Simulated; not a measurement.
# How CsPt (hypothetical, P-6m2) expands on warming, part 2 of 4

How much does CsPt (hypothetical) expand with temperature? The crystal structure is hypothetical: it was made by swapping elements on a known structure type.

DFT PBE, scalar-relativistic, plane waves, PAW.

So far. Step 2 (A first coarse run): The start is under -4.1 GPa at this level and looks like a metal on this mesh.

**4. A second relaxation**

The relaxation is run once more from where the first one ended, as the script does after a large change of volume or of the gap, with mesh and occupations reviewed.

File input.yaml:

```yaml
crystal:
  lattice:
    - [3.4389274949, 0.0, 0.0]
    - [-1.7194637475, 2.9781985724, 0.0]
    - [0.0, 0.0, 5.5788223735]
  atoms:
    - { symbol: Cs, position: [0.0, 0.0, 0.5] }
    - { symbol: Pt, position: [0.6666666667, 0.3333333333, 0.0] }
kpoints:
  mp_grid: { grid: [15, 15, 8] }
hamiltonian:
  xc: pbe
scf:
  occupations: { method: gaussian, width: 0.1 }
output:
  forces: true
  stress: true
  eigenvalues: true
  write_density: true
  write_potential: true
  elf: true
  volumetric_format: npy
relax:
  adjacent_minimum: "off"
  f_tol: 0.005
  max_steps: 80
  cell: { stress_tol: 0.05 }
```

On the command line:

```
$ dft run input.yaml --threads 4 --pin off --max-ram 8192MiB --backend cpu --events-out ev --progress --plain --runs-dir out
```

Numbers of over 12 decimals in the logs are rounded to 6 here.

The program printed:

```text
[...]
Crystal: 2 atoms, lattice volume = 57.137 Å³
Basis set: ecut = 420 eV, 1099 PW (Γ), exchange–correlation on 48×48×80 points (8 copies of the dense FFT grid, shifted against one another)
Bands: 18, of which v1, the nominal top of the filled ones, is band 14 counted from 1 (13 counted from 0)
Symmetry: 12 space group operations
[...]
k-points: 135 of 1800 (time reversal used)
[...]
SCF iter   1: F=—  HF=-18192.416979 eV  |F-HF|=—  |Δ(HF+E_count)|=         —  Δρ=1.83e-3  dr2=1.78e-3  ethr=1.77e-3  ⟨swp⟩=5.9  Hψ=12569  notcnv=0
[...]
SCF iter   8: F=-18192.417925 eV  HF=-18192.417925 eV  |F-HF|=4.98e-9  |Δ(HF+E_count)|=   5.84e-8  Δρ=2.41e-6  dr2=1.01e-8  ethr=3.70e-10  ⟨swp⟩=9.1  Hψ=14429  notcnv=0
the search or the solves at the SCF's close seem to have found levels that the self-consistency loop had missed (the run counts 1). By its estimate they hold under 1e-12 electrons; where the run keeps them, the occupations were computed again with them
SCF 1 converged in 8 iterations: F = -18192.417925 eV  dr2 = 1.01e-8
[...]
relax step   1: F+E_penalty+E_count = -18192.41792491 eV  Δ(F+E_penalty+E_count) = +0.000e0 eV  max|allowed force component| = 4.395e-17 eV/Å  Δτ_max = 0.0000 Å  P = -0.031 GPa  Ω = 57.137 Å³  (8 SCF iters, dr2 threshold 1.00e-7 eV, accepted)
[...]
SCF iter   1: F=—  HF=-18192.417925 eV  |F-HF|=—  |Δ(HF+E_count)|=         —  Δρ=2.46e-6  dr2=8.09e-9  ethr=1.19e-6  ⟨swp⟩=2.7  Hψ=18217  notcnv=0
eigensolver tolerance schedule: the retry pair's looser diagonalisation over-reported the residual by 39640.06 of it (diagonalisation noise at an unbounded share of the residual, at the tolerance the schedule requests for it); recorded, not acted on — ethr = c·dr2/N_el stays at c = 1.0e-1
[...]
SCF iter   2: F=—  HF=-18192.417925 eV  |F-HF|=—  |Δ(HF+E_count)|=   4.38e-8  Δρ=1.75e-6  dr2=5.79e-9  ethr=3.00e-11  ⟨swp⟩=3.1  Hψ=5398  notcnv=0
[...]
SCF iter   6: F=-18192.417925 eV  HF=-18192.417925 eV  |F-HF|=7.28e-12  |Δ(HF+E_count)|=  2.55e-11  Δρ=6.34e-8  dr2=4.57e-12  ethr=1.00e-12  ⟨swp⟩=4.0  Hψ=11025  notcnv=0
SCF 2 converged in 6 iterations: F = -18192.417925 eV  dr2 = 4.57e-12
relax step   2: F+E_penalty+E_count = -18192.41792491 eV  Δ(F+E_penalty+E_count) = -5.068e-9 eV  max|allowed force component| = 5.089e-17 eV/Å  Δτ_max = 0.0000 Å  P = -0.031 GPa  Ω = 57.137 Å³  stress off target by 4.77e-2 GPa  SCF on the basis re-selected at this cell (its energy is not comparable with the rows above)  (6 SCF iters)
basis re-selected at this cell: Δ(F+E_penalty+E_count) = -5.068e-9 eV, ΔP = +0.000 GPa vs the last step (what re-selecting the basis moved, of the pressure what is left beyond the Pulay correction that the steps carried, after the strain that the cell walked since its last selection, with what the two solves' SCF thresholds leave and, on support functions, any second-order correction that the steps lacked; it is no m [...]
SCF converged after 6 iterations
Free energy (F): -18192.417925 eV
[...]
Internal energy: -18192.411743 eV  (E = F + TS)
E sigma→0 (E₀):  -18192.414834 eV
Entropy (-TS):   -0.006182 eV (-3.091 meV/atom)
Fermi energy:    11.284835 eV
[...]
--- Stress (GPa, compression-positive) ---
       -0.047707      -0.000000       0.000000
       -0.000000      -0.047707       0.000000
        0.000000       0.000000       0.001850
  P = ⅓ Tr σ = -0.0312 GPa (-0.312 kbar)
--- Band table (eV; the first three rows and the last of 135) ---
  k-point 0: bands = [... 10 lower, 9.9259, 9.9259, 10.4751, 10.4751, 13.8742, 16.0608, 16.3419, 16.3419]
  k-point 1: bands = [... 10 lower, 9.9194, 9.9194, 10.4782, 10.4782, 13.8083, 15.6742, 16.3779, 16.3779]
  k-point 2: bands = [... 10 lower, 9.9047, 9.9047, 10.4844, 10.4844, 13.5380, 14.8716, 16.4715, 16.4715]
  k-point 134: bands = [... 10 lower, 9.7450, 9.8700, 10.0926, 12.3636, 13.5221, 16.3327, 16.9197, 17.1040]
--- Relaxed structure (1 steps of the walk, 1 accepted, 1 SCFs on fresh bases) ---
[...]
cell:  # Å, volume = 57.1372 Å³
    - [3.438927, 2.8867452724515978e-11, 0.0]
    - [-1.719464, 2.978199, 0.0]
    - [0.0, 0.0, 5.5788223735]
  atoms:
    - { symbol: Cs, position: [-2.7755575615628914e-17, 0.0, 0.5] }
    - { symbol: Pt, position: [0.666667, 0.333333, 0.0] }
```

Elapsed: 5.1 s, on 4 threads of Intel Xeon 6975P-C (Granite Rapids), shared host; peak memory 0.57 GiB; 16 s of CPU time.

Little changed from the start: no atom moved by 0.005 Å and no cell edge by 0.1 %.

Numbers from this step:

| Property | Result |
| --- | --- |
| pressure | -0.03119 GPa |

Valence density in the ac plane at fractional y = 0.333, with atoms of Pt within 0.2 Å of it. It is the smooth field of the valence electrons, not physical close to the nuclei.

Ten steps, logarithmic in the rise over the least value, from '_' (0 e/Å³) to '@' (12 e/Å³), each cell a mean:
```
::......::--**%%@@@@@@%%##==
::..__....--++##%%%%%%##**==
..______..::--++**####**==--
..________..::--======----::
____________..::::::::::....
______________............__
..........__________________
..::::::::..______________..
::------::::..__________....
----------::..__________..::
----====--::::__________..::
----==----::..__________..::
::--------::..__________....
::::::::::....____________..
............________________
______________..........____
____________....::::::::....
__________..::----==----::..
..______..::--++******++==::
::..____..--==##%%%%%%##**==
::......::--++%%@@@@@@%%##==
::......::==**%%@@@@@@@@##++
```
Columns run along a (3.4 Å), rows up along c (5.6 Å). Atoms in or near the plane, at fractional coordinates: Pt at (0.67, 0.00).

ELF in the ac plane at fractional y = 0.333, with atoms of Pt within 0.2 Å of it. It is the smooth field of the valence electrons, not physical close to the nuclei.

Values, 22 rows by 14 columns, each cell a mean:
```
0.25 0.23 0.22 0.23 0.24 0.30 0.45 0.63 0.67 0.66 0.67 0.65 0.54 0.37
0.26 0.23 0.20 0.21 0.25 0.30 0.42 0.57 0.61 0.61 0.62 0.59 0.49 0.35
0.26 0.20 0.17 0.19 0.24 0.30 0.37 0.47 0.51 0.51 0.51 0.49 0.42 0.34
0.22 0.15 0.12 0.13 0.19 0.27 0.34 0.38 0.40 0.40 0.40 0.39 0.36 0.31
0.13 0.09 0.08 0.08 0.11 0.17 0.26 0.33 0.36 0.37 0.36 0.35 0.30 0.22
0.10 0.11 0.12 0.12 0.10 0.11 0.15 0.23 0.29 0.32 0.31 0.25 0.18 0.12
0.19 0.29 0.34 0.32 0.23 0.14 0.10 0.12 0.16 0.19 0.18 0.13 0.11 0.11
0.48 0.62 0.68 0.66 0.54 0.35 0.18 0.08 0.07 0.07 0.07 0.08 0.12 0.25
0.71 0.80 0.83 0.82 0.75 0.59 0.33 0.11 0.05 0.04 0.04 0.08 0.22 0.46
0.81 0.86 0.87 0.87 0.83 0.71 0.46 0.15 0.05 0.03 0.04 0.10 0.31 0.60
0.83 0.87 0.88 0.88 0.85 0.76 0.52 0.17 0.05 0.03 0.03 0.12 0.35 0.65
0.82 0.86 0.88 0.87 0.84 0.73 0.48 0.16 0.05 0.03 0.04 0.11 0.32 0.62
0.73 0.82 0.84 0.83 0.77 0.62 0.36 0.12 0.05 0.03 0.04 0.09 0.23 0.49
0.54 0.68 0.73 0.71 0.60 0.41 0.21 0.09 0.06 0.06 0.06 0.07 0.14 0.30
0.25 0.37 0.43 0.41 0.30 0.18 0.11 0.10 0.13 0.15 0.14 0.11 0.10 0.14
0.10 0.12 0.14 0.13 0.11 0.10 0.13 0.20 0.27 0.30 0.29 0.23 0.16 0.11
0.12 0.09 0.08 0.08 0.10 0.16 0.23 0.32 0.35 0.36 0.36 0.34 0.28 0.20
0.20 0.13 0.11 0.12 0.17 0.25 0.32 0.37 0.38 0.38 0.38 0.38 0.35 0.29
0.26 0.20 0.16 0.18 0.23 0.30 0.36 0.44 0.48 0.49 0.48 0.46 0.40 0.33
0.26 0.22 0.20 0.21 0.25 0.30 0.41 0.55 0.60 0.60 0.60 0.58 0.48 0.35
0.25 0.23 0.22 0.22 0.24 0.30 0.45 0.62 0.66 0.66 0.66 0.64 0.54 0.37
0.24 0.23 0.23 0.23 0.24 0.30 0.46 0.64 0.68 0.68 0.68 0.66 0.56 0.37
```
Columns run along a (3.4 Å), rows up along c (5.6 Å). Atoms in or near the plane, at fractional coordinates: Pt at (0.67, 0.00).

Electrostatic potential energy in the ac plane at fractional y = 0.333, with atoms of Pt within 0.2 Å of it. With pseudopotentials it is smooth inside the atoms' cores, unlike the true potential.

Values in eV, 22 rows by 14 columns, each cell a mean:
```
 10  14  15  15  12   4 -17 -47 -60 -61 -61 -54 -31  -5
 12  14  15  15  13   8  -5 -31 -48 -55 -52 -38 -17   2
 13  15  15  15  14  11   5  -9 -23 -30 -27 -14   0   9
 14  15  15  15  14  13  11   7   2  -1   0   5   9  12
 14  14  14  14  14  13  13  12  11  11  11  12  13  13
 13  12  12  12  12  13  13  13  13  13  13  13  13  13
 11  10  10  10  11  11  12  13  13  13  13  13  12  12
  8   6   5   6   7   9  10  11  12  12  12  12  11  10
  4   1  -1   0   3   6   9  10  11  11  11  11   9   8
  1  -4  -6  -5  -1   4   7   9  10  11  10  10   8   6
 -1  -6  -8  -8  -3   2   6   9  10  10  10   9   8   5
  0  -4  -7  -6  -2   3   7   9  10  11  10  10   8   6
  4   0  -2  -1   2   6   8  10  11  11  11  10   9   7
  7   5   4   5   6   8  10  11  12  12  12  11  11   9
 10   9   9   9  10  11  12  12  13  13  13  12  12  11
 12  12  12  12  12  13  13  13  13  13  13  13  13  13
 13  14  14  14  14  13  13  12  12  11  11  12  13  13
 14  14  15  15  14  13  12   9   6   4   5   8  11  13
 13  15  15  15  14  12   7  -4 -16 -23 -20  -9   3  10
 12  14  15  15  13   9  -3 -27 -44 -51 -49 -34 -14   4
 10  14  15  15  12   5 -15 -45 -59 -61 -61 -52 -29  -4
 10  14  15  15  11   2 -21 -52 -61 -61 -61 -57 -36  -8
```
Columns run along a (3.4 Å; values clipped at the 3rd and 97th percentile), rows up along c (5.6 Å). Atoms in or near the plane, at fractional coordinates: Pt at (0.67, 0.00).

**5. Tight relaxation**

The thresholds are tightened for a last relaxation ahead of the phonons, and where mesh or smearing change with them the cell follows.

input.yaml, the sections that differ from step 4:

```yaml
scf:
  occupations: { method: methfessel_paxton, width: 0.15 }
output:
  forces: true
  stress: true
  eigenvalues: true
relax:
  adjacent_minimum: "off"
  f_tol: 0.001
  max_steps: 60
  cell: { stress_tol: 0.01 }
# crystal, kpoints, hamiltonian: as in step 4
```

The program printed:

```text
[...]
Crystal: 2 atoms, lattice volume = 57.137 Å³
Basis set: ecut = 420 eV, 1099 PW (Γ), exchange–correlation on 48×48×80 points (8 copies of the dense FFT grid, shifted against one another)
Bands: 18, of which v1, the nominal top of the filled ones, is band 14 counted from 1 (13 counted from 0)
Symmetry: 12 space group operations
[...]
k-point 134: bands = [... 10 lower, 9.7666, 9.8914, 10.1151, 12.3951, 13.5464, 16.3664, 16.9512, 17.1372]
--- Relaxed structure (3 steps of the walk, 3 accepted, 1 SCFs on fresh bases) ---
[...]
cell:  # Å, volume = 57.0496 Å³
    - [3.436060, 2.8843384206368104e-11, 0.0]
    - [-1.718030, 2.975715, 0.0]
    - [0.0, 0.0, 5.579568]
  atoms:
    - { symbol: Cs, position: [-2.775557561562892e-17, 0, 0.500000] }
    - { symbol: Pt, position: [0.666667, 0.333333, 0.0] }
[key lines of the parts left out:]
SCF converged after 6 iterations
Free energy (F): -18192.415570 eV
Fermi energy:    11.307616 eV
P = ⅓ Tr σ = -0.0000 GPa (-0.000 kbar)
```

It took 7.2 s on 4 threads; peak memory 0.56 GiB; 27 s of CPU time.

Little changed from the start: no atom moved by 0.005 Å and no cell edge by 0.1 %.

Numbers from this step:

```yaml
pressure: -1.00e-5 GPa
volume_per_atom: 28.52 Å³
```

The residual pressure is -1.0e-5 GPa, small enough for phonons.

**6. An input with a fault**

This input was changed on purpose, to see how the program answers.

The cell differs from the one that the last finished run ended in (a 3.436 → 3.780 Å, b 3.436 → 3.780 Å, c 5.580 → 6.138 Å).

File input.yaml:

```yaml
crystal:
  lattice:
    - [3.7796662518, 0.0, 0.0]
    - [-1.8898331259, 3.2732869919, 0.0]
    - [0.0, 0.0, 6.137525084]
  atoms:
    - { symbol: Cs, position: [0.0, 0.0, 0.5] }
    - { symbol: Pt, position: [0.6666666667, 0.3333333333, 0.0] }
kpoints:
  mp_grid: { grid: [16, 16, 8] }
hamiltonian:
  xc: pbe
scf:
  occupations: { method: methfessel_paxton, width: 0.15 }
  max_iter: 50
output:
  eigenvalues: true
phonons:
  method: dfpt
  qmesh: [2, 2, 2]
  thermal_expansion: {}
```

The program printed:

```text
The last accepted step is kept in <dir> (removed where the run ends without a failure and the disk answers)
Engine: dft, x86_64-unknown-linux-gnu
Pseudopotentials: kind: paw
Pseudopotential: Cs, paw, valence charge 9, recommended cutoff 420 eV (normal), Cs.paw
Pseudopotential: Pt, paw, valence charge 18, recommended cutoff 420 eV (normal), Pt.paw
Functional definition: PBE
  parameter kappa = 0.804
  parameter beta = 0.066725
  exchange = pbe_x(kappa = kappa, mu = beta*pi^2/3)
  correlation = pbe_c(beta = beta)
Crystal: 2 atoms, lattice volume = 75.933 Å³
Basis set: ecut = 487.2 eV, 1811 PW (Γ), exchange–correlation on 60×60×90 points (8 copies of the dense FFT grid, shifted against one another)
Bands: 18, of which v1, the nominal top of the filled ones, is band 14 counted from 1 (13 counted from 0)
Symmetry: 12 space group operations
Space group: P-6m2 (ITA 187), of the structure as read, at distance tolerance 4.2e-5 Å
k-points: 150 of 2048 (time reversal used)
Non-local potential: Cs, projectors of the file, l = 0: 3, l = 1: 2, l = 2: 2, l = 3: 2
Non-local potential: Pt, projectors of the file, l = 0: 3, l = 1: 2, l = 2: 2, l = 3: 1
PAW form: soft (Blöchl's): semilocal exchange-correlation on the pseudo side does not see the compensation charge
PAW one-centre angular grid: Cs, 194 points (default); XC on 64 Gauss nodes
PAW one-centre angular grid: Pt, 590 points (default); XC on 64 Gauss nodes
Initial density: superposition of atomic densities (neutral atoms: chi_scale 0, normalization atom), corrected by the library's trained network
Initial wavefunctions: pseudopotential atomic-orbital guess
Functional: x = pbe(κ = 0.804, μ = 0.219515), c = pbe(β = 0.066725)
SCF iter   1: F=—  HF=-18192.069259 eV  |F-HF|=—  |Δ(HF+E_count)|=         —  Δρ=3.45e-3  dr2=1.66e-2  ethr=1.77e-3  ⟨swp⟩=5.8  Hψ=14029  notcnv=0
preconditioner: auto → Resta (q_TF=auto, 2.296 Å⁻¹)  ε∞=6.9  [insulator: Δε(μ)=0.223 eV  Ē_g=7.255 eV  σ=0.150 eV  W_gap=0.94  n_scr=22 (ndim 8)  ℏωp=17.6 eV  f_vac=0.000  D(μ)=0.15/eV (n_scr^D=0)  ε∞_Penn≈6.9]
SCF iter   2: F=—  HF=-18192.068365 eV  |F-HF|=—  |Δ(HF+E_count)|=   8.94e-4  S|Δr|=    0.00e0  Δρ=1.56e-3  dr2=3.95e-3  ethr=6.15e-5  ⟨swp⟩=1.0  Hψ=3909  notcnv=0
SCF iter   3: F=—  HF=-18192.068007 eV  |F-HF|=—  |Δ(HF+E_count)|=   3.58e-4  S|Δr|=    0.00e0  Δρ=4.96e-4  dr2=8.50e-4  ethr=1.46e-5  ⟨swp⟩=1.1  Hψ=2752  notcnv=0
SCF iter   4: F=—  HF=-18192.067876 eV  |F-HF|=—  |Δ(HF+E_count)|=   1.31e-4  S|Δr|=    0.00e0  Δρ=1.31e-4  dr2=7.87e-5  ethr=3.15e-6  ⟨swp⟩=2.1  Hψ=3085  notcnv=0
SCF iter   5: F=—  HF=-18192.067859 eV  |F-HF|=—  |Δ(HF+E_count)|=   1.74e-5  S|Δr|=    0.00e0  Δρ=5.36e-5  dr2=3.37e-6  ethr=2.91e-7  ⟨swp⟩=2.1  Hψ=3654  notcnv=0
[...]
E_paw        = -14521.901154  (= ΣΔE_a)
  E_vpaw       = -311.196097  (= ΣTr[D̂ρ^β])
  E_aug_tail   = 0.000189  (compensation charges beyond the density's cutoff)
  E_ewald      = -2351.694910
  E_smearing   = 0.006357  (= −TS)
  E_closure    = -0.000000  (closes the sum)
  Σ components = -18192.067861   (vs F -18192.067861, Δ=0.00e0)
--- Forces (eV/Å), atoms counted from 1 ---
  atom   1  Cs    -0.00000000    -0.00000000    -0.00000000
  atom   2  Pt     0.00000000    -0.00000000    -0.00000000
  max |Σ_I F_I| component: 3.47e-17 eV/Å
--- Stress (GPa, compression-positive) ---
       -2.991322      -0.000000      -0.000000
        0.000000      -2.991322      -0.000000
       -0.000000      -0.000000      -7.267589
  P = ⅓ Tr σ = -4.4167 GPa (-44.167 kbar)
--- Band table (eV; the first three rows and the last of 150) ---
  k-point 0: bands = [... 10 lower, 6.8039, 6.8039, 7.1409, 7.1409, 9.4800, 11.1312, 12.1212, 12.1212]
  k-point 1: bands = [... 10 lower, 6.8013, 6.8013, 7.1414, 7.1414, 9.3284, 11.0054, 12.1436, 12.1436]
  k-point 2: bands = [... 10 lower, 6.7952, 6.7952, 7.1423, 7.1423, 8.8868, 10.7767, 12.2005, 12.2005]
  k-point 149: bands = [... 10 lower, 6.7365, 6.7575, 6.9229, 8.4166, 10.0031, 11.2383, 12.0955, 12.3569]
── thermal expansion: 5 new cells, 5 in all ──
thermal expansion: relaxation of cell 2
thermal expansion: relaxation of cell 3
thermal expansion: relaxation of cell 4
thermal expansion: relaxation of cell 5
── thermal expansion: 5 new cells, 10 in all ──
thermal expansion: relaxation of cell 6
thermal expansion: relaxation of cell 7
thermal expansion: relaxation of cell 8
thermal expansion: relaxation of cell 9
[...]
── thermal expansion: 5 new cells, 15 in all ──
[...]
── thermal expansion: 5 new cells, 20 in all ──
[...]
── thermal expansion: 5 new cells, 25 in all ──
[...]
thermal expansion: relaxation of cell 23
thermal expansion: relaxation of cell 24
thermal expansion: relaxation of cell 25
── thermal expansion: 3 new cells, 28 in all ──
thermal expansion: relaxation of cell 26
thermal expansion: lower-state search of cell 26
thermal expansion: electrons of cell 26
thermal expansion: phonons of cell 26
WARN: thermal expansion, phonons of cell 26: eigensolver did not converge (k=25): 1 band(s) unlocked after 20 sweeps at ethr=1.16e-12 eV (storage-precision floor; scheduled 1.00e-12 eV) (lowest unlocked band 17, counted from 0; max residual 2.00e-5 eV among the unlocked bands, 2.00e-5 eV over every band)
WARN: thermal expansion: eigensolver_not_converged in the phonons of 1 cell: 26
this run last wrote the structure of step 1 to <dir>
--- Relaxed structure (1 steps of the walk, 1 accepted, 0 SCFs on fresh bases) ---
  F+E_penalty+E_count = -18192.06786082 eV   max|allowed force component| = 1.041e-17 eV/Å
  atoms:
    - { symbol: Cs, position: [-2.7755575615628914e-17, 0.0, 0.5] }
    - { symbol: Pt, position: [0.666667, 0.333333, 0.0] }
--- Thermal expansion: 28 cells in 6 rounds, 0 GPa ---
  no lower state was reached at cell 26; its state was not examined: fill_not_monotonic
  not told: in the phonons of cell 26: cancelled by the caller ahead of an NSCF pass
  eigensolver_not_converged in the phonons of 1 cell: 26
Error: SIGTERM received: cancelled by the caller ahead of an NSCF pass
[key lines of the parts left out:]
SCF converged after 10 iterations
Free energy (F): -18192.067861 eV
Fermi energy:    7.690212 eV
```

Wall time 3.6 min (4 threads); peak memory 1.5 GiB.

The run was cut off at the time limit after its SCF cycle had converged; no result of it is taken.

The program's message: “cancelled by the caller ahead of an NSCF pass”

The fault put into the input: a lattice 10 % too large as the start.

[end of part 2 of 4]

[Logs are printed without paths, hosts, clocks, repeated set-up lines and the standing remarks that a program may print on its own settings, such as how far it seeks lower states.]

[Hosts, paths, dates, database ids (printed as entryN), source tags and the programs' standing remarks are cut or masked in the printed files.]

[A step with changed settings may run another functional than the one named; its input shows which.]
